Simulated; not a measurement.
# BaPbS3 (model cell, started as cubic perovskite with Pb in the octahedra), mode at q = (-0.5, -0.5, -0.5) of 103.4i cm⁻¹, pattern of space group no. 167: energy from the parent against largest atomic shift, fitted and tested on a withheld row

System: BaPbS3 (model cell, started as cubic perovskite with Pb in the octahedra), mode at q = (-0.5, -0.5, -0.5) of 103.4i cm⁻¹, pattern of space group no. 167, 2 Ba, 2 Pb and 6 S in the cell. Cell as run: a = 7.292, b = 7.292, c = 7.292 Å, angles 90.0, 60.0, 60.0°, 10 atoms. From the study “BaPbS3 (model cell, started as cubic perovskite with Pb in the octahedra): following an unstable mode”.

Method: DFT PBEsol, scalar-relativistic, plane waves, PAW; PAW set soft_1. Settings shared by all rows: cutoff 420 eV, Methfessel-Paxton occupations, smearing width 0.2 eV. Each path keeps the symmetry of its pattern, so a lower phase may lie along a pattern not tried. Spin-orbit coupling is left out, which can matter for the heavy elements here. A phonon run warned that its eigensolver left some bands unconverged in a pass. The starting cell was built on a prototype and not taken from a measurement, so the phase need not exist.

Computed values, one withheld:

```csv
largest atomic shift (Å),energy from the parent (meV/atom)
0,0.00
0.04,-0.67
0.08,-2.66
0.14,-8.03
0.22,?
0.32,-36.45
0.45,-58.49
0.6,-66.30
```

Q: What energy from the parent should the row at largest atomic shift = 0.22 Å hold? Fit a suitable law to the other rows.

**Law.** Measured from the parent, where it is zero, the energy is expanded in even powers of the amplitude, as for a mode whose two signs are alike. In symbols, E = c2 u² + c4 u⁴ + c6 u⁶, with energy from the parent in meV/atom.

**Fit.** Least squares on 6 rows gives c2 = -424.462, c4 = 672.207 and c6 = -13.0941.

```csv
largest atomic shift (Å),computed,fit,computed − fit
0.04,-0.67,-0.677,0.007
0.08,-2.66,-2.689,0.029
0.14,-8.03,-8.061,0.031
0.32,-36.45,-36.430,-0.020
0.45,-58.49,-58.498,0.008
0.6,-66.30,-66.299,-0.001
```

The quadratic term is negative, so the parent is unstable along this mode; the fit's minimum lies at u = 0.565 Å, 67.4 meV/atom down.

**Prediction.** At largest atomic shift = 0.22 Å the law predicts -18.971 meV/atom. The computed value is -18.97 meV/atom, within one unit of its last digit of the prediction. The row lies between fitted rows, so this is an interpolation. The miss is of the size of the rounding of the printed values.

Measured cost of this study's runs, whether or not they are used above (PBEsol, BaPbS3, cutoff 420 eV), all on 4 threads of Arm Neoverse V2, shared host:

| run | atoms | k-mesh | q-mesh | runs | wall time |
| --- | --- | --- | --- | --- | --- |
| SCF | 5 | 4×4×4 | – | 1 | 0.94 s |
| cell relaxation | 5 | 8×8×8 | – | 2 | 7 to 8.6 s each |
| DFPT phonons | 5 | 8×8×8 | – | 1 | 51 s |
| DFPT phonons | 5 | 8×8×8 | 2×2×2 | 1 | 3.7 min |
| SCF | 10 | 8×8×8 | – | 18 | 7.4 to 48 s each |
| cell relaxation | 10 | 8×8×8 | – | 2 | 37 s to 3.7 min each |
| DFPT phonons | 10 | 8×8×8 | – | 1 | 22 min |

[Logs are printed without paths, hosts, clocks, repeated set-up lines and the standing remarks that a program may print on its own settings, such as how far it seeks lower states.]

[Hosts, paths, dates, database ids (printed as entryN), source tags and the programs' standing remarks are cut or masked in the printed files.]
